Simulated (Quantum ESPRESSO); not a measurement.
# Mg3ZnO4 (ordered alloy, x = 0.25, cubic ordering, run in its primitive cell, cell built by hand): band edges, effective masses and transport, part 5 of 6

How do electrons and holes move in Mg3ZnO4 (ordered alloy, x = 0.25, cubic ordering, run in its primitive cell, cell built by hand)? Find the band edges, their curvature and the transport coefficients against doping.

Quantum ESPRESSO 7.5; DFT PBEsol, scalar-relativistic, plane waves, GBRV ultrasoft pseudopotentials.

So far, gap on the ground-state mesh (eV): step 2 (a first look on a coarse mesh) 2.24; step 3 (relaxation) 2.24. The relaxed cell has a = 4.230 Å (conventional setting).

The structure was built from a prototype and need not be the compound's stable phase.

## 6. Bands along a path

Eigenvalues along a path through the zone show the dispersion between the points of the mesh.

A path through the symmetry points, for the eye.

The input, bands.in:

```
 &control
  verbosity = 'high'
    calculation='bands',
    prefix='x',
    outdir='./tmp',
    pseudo_dir='./pseudo',
 /
 &system
  nbnd = 51
    ibrav=0,
    nat=8,
    ntyp=3,
    ecutwfc=45.0,
    ecutrho=270.0,
    occupations='fixed',
 /
 &electrons
  diago_full_acc = .true.
  diago_thr_init = 1.0d-9
    conv_thr=1.0d-12,
    mixing_beta=0.7,
    electron_maxstep=100,
 /
ATOMIC_SPECIES
 Zn     65.3800  Zn.upf
 Mg     24.3050  Mg.upf
 O      15.9990  O.upf
CELL_PARAMETERS angstrom
     4.229553658    0.000000000    0.000000000
     0.000000000    4.229553658    0.000000000
     0.000000000    0.000000000    4.229553658
ATOMIC_POSITIONS crystal
 Zn     0.000000000   0.000000000   0.000000000
 Mg     0.000000000   0.500000000   0.500000000
 Mg     0.500000000   0.000000000   0.500000000
 Mg     0.500000000   0.500000000   0.000000000
 O      0.500000000   0.500000000   0.500000000
 O      0.500000000   0.000000000   0.000000000
 O      0.000000000   0.500000000   0.000000000
 O      0.000000000   0.000000000   0.500000000
K_POINTS crystal
 50
   0.000000000  0.000000000  0.000000000 1
   0.000000000  0.062500000  0.000000000 1
   0.000000000  0.125000000  0.000000000 1
   0.000000000  0.187500000  0.000000000 1
   0.000000000  0.250000000  0.000000000 1
   0.000000000  0.312500000  0.000000000 1
   0.000000000  0.375000000  0.000000000 1
   0.000000000  0.437500000  0.000000000 1
      [... 42 more points cut here ...]
```

Run with:

```sh
$ OMP_NUM_THREADS=1 mpirun -n 8 pw.x -nk 8 -in bands.in > bands.out
```

Output:

```text
[banner, memory and clock lines left out]
Program PWSCF v.7.5

     Atomic positions and unit cell read from directory:
     ./tmp/x.save/

     Message from routine setup:
     using ibrav=0 with symmetry is DISCOURAGED, use correct ibrav instead

     G-vector sticks info

     bravais-lattice index     =            0
     lattice parameter (alat)  =       7.9927  a.u.
     unit-cell volume          =     510.5993 (a.u.)^3
     number of atoms/cell      =            8
     number of atomic types    =            3
     number of electrons       =        74.00
     number of Kohn-Sham states=           51
     kinetic-energy cutoff     =      45.0000  Ry
     charge density cutoff     =     270.0000  Ry
     Exchange-correlation= SLA  PW   PSX  PSC
                           (   1   4  10   8   0   0   0)

     celldm(1)=   7.992698  celldm(2)=   0.000000  celldm(3)=   0.000000
     celldm(4)=   0.000000  celldm(5)=   0.000000  celldm(6)=   0.000000

     crystal axes: (cart. coord. in units of alat)
               a(1) = (   1.000000   0.000000   0.000000 )
               a(2) = (   0.000000   1.000000   0.000000 )
               a(3) = (   0.000000   0.000000   1.000000 )

     reciprocal axes: (cart. coord. in units 2 pi/alat)
               b(1) = (  1.000000  0.000000  0.000000 )
               b(2) = (  0.000000  1.000000  0.000000 )
               b(3) = (  0.000000  0.000000  1.000000 )

     PseudoPot. # 1 for Zn read from file:
     ./pseudo/Zn.upf
     Pseudo is Ultrasoft, Zval = 20.0
     Using radial grid of  943 points,  6 beta functions with:
                l(1) =   0
                l(2) =   0
                l(3) =   1
                l(4) =   1
                l(5) =   2
                l(6) =   2
     Q(r) pseudized with  8 coefficients,  rinner =    1.100   1.100   1.100
                                                       1.100   1.100

     PseudoPot. # 2 for Mg read from file:
     ./pseudo/Mg.upf
     Pseudo is Ultrasoft, Zval = 10.0
     Using radial grid of  821 points,  7 beta functions with:
                l(1) =   0
                l(2) =   0
                l(3) =   0
                l(4) =   1
                l(5) =   1
                l(6) =   2
                l(7) =   2
     Q(r) pseudized with  8 coefficients,  rinner =    1.200   1.200   1.200
                                                       1.200   1.200

     PseudoPot. # 3 for O  read from file:
     ./pseudo/O.upf
     Pseudo is Ultrasoft + core correction, Zval =  6.0
     Using radial grid of  737 points,  5 beta functions with:
                l(1) =   0
                l(2) =   0
                l(3) =   1
                l(4) =   1
                l(5) =   2
     Q(r) pseudized with  8 coefficients,  rinner =    0.900   0.900   0.900
                                                       0.900   0.900

     atomic species   valence    mass     pseudopotential
     Zn               20.00    65.38000     Zn( 1.00)
     Mg               10.00    24.30500     Mg( 1.00)
     O                 6.00    15.99900     O ( 1.00)

     48 Sym. Ops., with inversion, found

   Cartesian axes

     site n.     atom                  positions (alat units)
         1        Zn     tau(   1) = (   0.0000000   0.0000000   0.0000000  )
         2        Mg     tau(   2) = (   0.0000000   0.5000000   0.5000000  )
         3        Mg     tau(   3) = (   0.5000000   0.0000000   0.5000000  )
         4        Mg     tau(   4) = (   0.5000000   0.5000000   0.0000000  )
         5        O      tau(   5) = (   0.5000000   0.5000000   0.5000000  )
         6        O      tau(   6) = (   0.5000000   0.0000000   0.0000000  )
         7        O      tau(   7) = (   0.0000000   0.5000000   0.0000000  )
         8        O      tau(   8) = (   0.0000000   0.0000000   0.5000000  )

   Crystallographic axes

     site n.     atom                  positions (cryst. coord.)
         1        Zn     tau(   1) = (  0.0000000  0.0000000  0.0000000  )
         2        Mg     tau(   2) = (  0.0000000  0.5000000  0.5000000  )
         3        Mg     tau(   3) = (  0.5000000  0.0000000  0.5000000  )
         4        Mg     tau(   4) = (  0.5000000  0.5000000  0.0000000  )
         5        O      tau(   5) = (  0.5000000  0.5000000  0.5000000  )
         6        O      tau(   6) = (  0.5000000  0.0000000  0.0000000  )
         7        O      tau(   7) = (  0.0000000  0.5000000  0.0000000  )
         8        O      tau(   8) = (  0.0000000  0.0000000  0.5000000  )

     number of k points=    50
                       cart. coord. in units 2pi/alat
        k(    1) = (   0.0000000   0.0000000   0.0000000), wk =   0.0400000
        k(    2) = (   0.0000000   0.0625000   0.0000000), wk =   0.0400000
        k(    3) = (   0.0000000   0.1250000   0.0000000), wk =   0.0400000
        k(    4) = (   0.0000000   0.1875000   0.0000000), wk =   0.0400000
        k(    5) = (   0.0000000   0.2500000   0.0000000), wk =   0.0400000
        k(    6) = (   0.0000000   0.3125000   0.0000000), wk =   0.0400000
        [...]

                       cryst. coord.
        k(    1) = (   0.0000000   0.0000000   0.0000000), wk =   0.0400000
        k(    2) = (   0.0000000   0.0625000   0.0000000), wk =   0.0400000
        k(    3) = (   0.0000000   0.1250000   0.0000000), wk =   0.0400000
        k(    4) = (   0.0000000   0.1875000   0.0000000), wk =   0.0400000
        k(    5) = (   0.0000000   0.2500000   0.0000000), wk =   0.0400000
        k(    6) = (   0.0000000   0.3125000   0.0000000), wk =   0.0400000
        [...]

     Dense  grid:    38161 G-vectors     FFT dimensions: (  45,  45,  45)

     Smooth grid:    20815 G-vectors     FFT dimensions: (  36,  36,  36)

     Dynamical RAM for                 wfc:       2.03 MB

     Dynamical RAM for     wfc (w. buffer):       2.03 MB

     Dynamical RAM for           str. fact:       1.75 MB

     Dynamical RAM for           local pot:       0.00 MB

     Dynamical RAM for          nlocal pot:       5.04 MB

     Dynamical RAM for                qrad:       5.28 MB

     Dynamical RAM for          rho,v,vnew:       3.83 MB

     Dynamical RAM for           G-vectors:       2.34 MB

     Dynamical RAM for          h,s,v(r/c):       0.48 MB

     Dynamical RAM for          <psi|beta>:       0.10 MB

     Dynamical RAM for                 psi:       4.05 MB

     Dynamical RAM for                hpsi:       4.05 MB

     Dynamical RAM for                spsi:       4.05 MB

     Dynamical RAM for      wfcinit/wfcrot:       4.11 MB

     Dynamical RAM for           addusdens:      15.72 MB

     Check: negative core charge=   -0.000003

     The potential is recalculated from file :
     ./tmp/x.save/charge-density

     Starting wfcs are   44 randomized atomic wfcs +    7 random wfcs

     Band Structure Calculation
     Davidson diagonalization with overlap

     Computing kpt #:     1  of     7 on this pool

     Computing kpt #:     2  of     7 on this pool

     Computing kpt #:     3  of     7 on this pool

     Computing kpt #:     4  of     7 on this pool

     Computing kpt #:     5  of     7 on this pool

     Computing kpt #:     6  of     7 on this pool

     Computing kpt #:     7  of     7 on this pool

     ethr =  1.00E-09,  avg # of iterations = 25.8

     End of band structure calculation

          k = 0.0000 0.0000 0.0000 (  2553 PWs)   bands (ev):

  -113.8181 -68.1807 -68.1807 -68.1807 -63.3961 -63.3876 -63.3876 -30.3976
   -30.3976 -30.3976 -30.3664 -30.3664 -30.3664 -30.3469 -30.3469 -30.3469
    -8.7446  -7.2160  -7.2160  -7.0670   4.2390   4.2390   4.2390   4.6848
     4.6848   4.6848   5.1249   5.1249   6.9561   6.9561   6.9561   7.1306
     7.1306   7.1306   8.4393   8.4393   8.4393  11.8280  15.5662  18.2047
    18.2047  18.2047  18.3441  18.3441  21.0809  21.0809  21.0809  24.9722
    24.9722  24.9722  26.1863

          k = 0.0000 0.0625 0.0000 (  2565 PWs)   bands (ev):

  -113.8181 -68.1808 -68.1807 -68.1807 -63.3960 -63.3877 -63.3876 -30.3973
   -30.3973 -30.3972 -30.3666 -30.3665 -30.3665 -30.3475 -30.3471 -30.3471
    -8.7298  -7.2248  -7.2137  -7.0696   4.2080   4.2410   4.2410   4.6850
     4.6944   4.6944   5.1249   5.1304   6.9418   6.9418   6.9700   7.1138
     7.1305   7.1305   8.3532   8.4261   8.4261  11.9447  15.6260  18.2325
    18.2496  18.2496  18.3590  18.4038  21.0658  21.0658  21.0742  24.6866
    24.9644  24.9644  26.0567

          k = 0.0000 0.1250 0.0000 (  2589 PWs)   bands (ev):

  -113.8181 -68.1808 -68.1808 -68.1808 -63.3958 -63.3879 -63.3876 -30.3965
   -30.3965 -30.3960 -30.3668 -30.3668 -30.3668 -30.3491 -30.3477 -30.3477
    -8.6859  -7.2558  -7.2070  -7.0728   4.1209   4.2456   4.2456   4.6856
     4.7251   4.7251   5.1251   5.1510   6.8833   6.8833   7.0061   7.0662
[...]
24.9499  24.9499  25.6926

          k = 0.0000 0.1875 0.0000 (  2605 PWs)   bands (ev):

[...]
7.1967   7.1967   7.8152   8.3272   8.3272  12.7240  16.0519  18.4181
    18.4530  18.5791  18.5791  18.8558  20.9482  20.9482  21.1133  23.3658
    24.9458  24.9458  25.1539

     [... levels at further points cut ...]
          k = 0.5000 0.5000 0.0000 (  2624 PWs)   bands (ev):

  -113.8181 -68.1810 -68.1808 -68.1808 -63.3904 -63.3904 -63.3904 -30.3976
   -30.3975 -30.3722 -30.3722 -30.3704 -30.3702 -30.3702 -30.3469 -30.3468
    -7.5495  -7.4938  -7.4938  -7.3099   3.2128   3.6951   3.7347   4.3481
     4.3481   5.0124   5.0124   5.8841   6.0098   6.2678   6.5660   7.0425
     7.0425   7.8230   7.8503   7.8503   9.5879  16.9042  17.3058  17.3058
    17.8637  19.5391  20.1293  20.1693  20.5611  20.5611  21.8432  21.8432
    22.3484  24.8230  24.8230

     XML data file, pseudopotentials, collected wavefunctions
```

Wall time 16 s (8 MPI ranks of Arm Neoverse N1, shared host); peak memory 0.08 GiB.

The electronic bands at the labelled points (eV, zero at the Fermi or highest occupied level of the dense run; v1 is the highest filled band, c1 the lowest empty one):

| point | v4 | v3 | v2 | v1 | c1 | c2 | c3 | c4 |
| --- | --- | --- | --- | --- | --- | --- | --- | --- |
| Γ | -2.46 | -1.15 | -1.15 | -1.15 | 2.24 | 5.98 | 8.62 | 8.62 |
| halfway | -2.32 | -2.10 | -1.34 | -1.34 | 3.68 | 6.75 | 8.83 | 9.05 |
| X | -2.00 | -2.00 | -1.65 | -1.65 | 5.55 | 6.74 | 9.26 | 9.94 |
| halfway | -2.05 | -2.02 | -1.66 | -0.77 | 6.07 | 7.10 | 9.09 | 9.42 |
| M | -1.76 | -1.74 | -1.74 | 0.00 | 7.32 | 7.72 | 7.72 | 8.28 |
| halfway | -2.30 | -1.88 | -1.58 | -0.92 | 4.52 | 7.37 | 8.89 | 8.97 |
| Γ | -2.46 | -1.15 | -1.15 | -1.15 | 2.24 | 5.98 | 8.62 | 8.62 |
| halfway | -1.78 | -1.78 | -1.04 | -1.04 | 4.97 | 7.59 | 8.35 | 8.35 |
| R | -1.52 | -1.52 | 0.00 | 0.00 | 6.13 | 6.13 | 6.13 | 6.67 |
| halfway | -1.85 | -1.61 | -1.25 | -0.68 | 6.16 | 6.86 | 8.12 | 8.28 |
| X | -2.00 | -2.00 | -1.65 | -1.65 | 5.55 | 6.74 | 9.26 | 9.94 |
| jump to R | -1.52 | -1.52 | 0.00 | 0.00 | 6.13 | 6.13 | 6.13 | 6.67 |
| halfway | -1.63 | -1.63 | -1.25 | 0.00 | 6.77 | 6.85 | 6.85 | 7.35 |
| M | -1.76 | -1.74 | -1.74 | 0.00 | 7.32 | 7.72 | 7.72 | 8.28 |

The path shows an indirect gap of 2.24 eV (valence top at M, conduction bottom at Γ). The least direct gap is 3.39 eV.

(Continued in part 6 of 6.)

[Launcher and loader lines and one remark on files are left out of these logs.]

[Logs are printed without paths, hosts, clocks, repeated set-up lines and the standing remarks that a program may print on its own settings, such as how far it seeks lower states.]

[Hosts, paths, dates, database ids (printed as entryN), source tags and the programs' standing remarks are cut or masked in the printed files.]
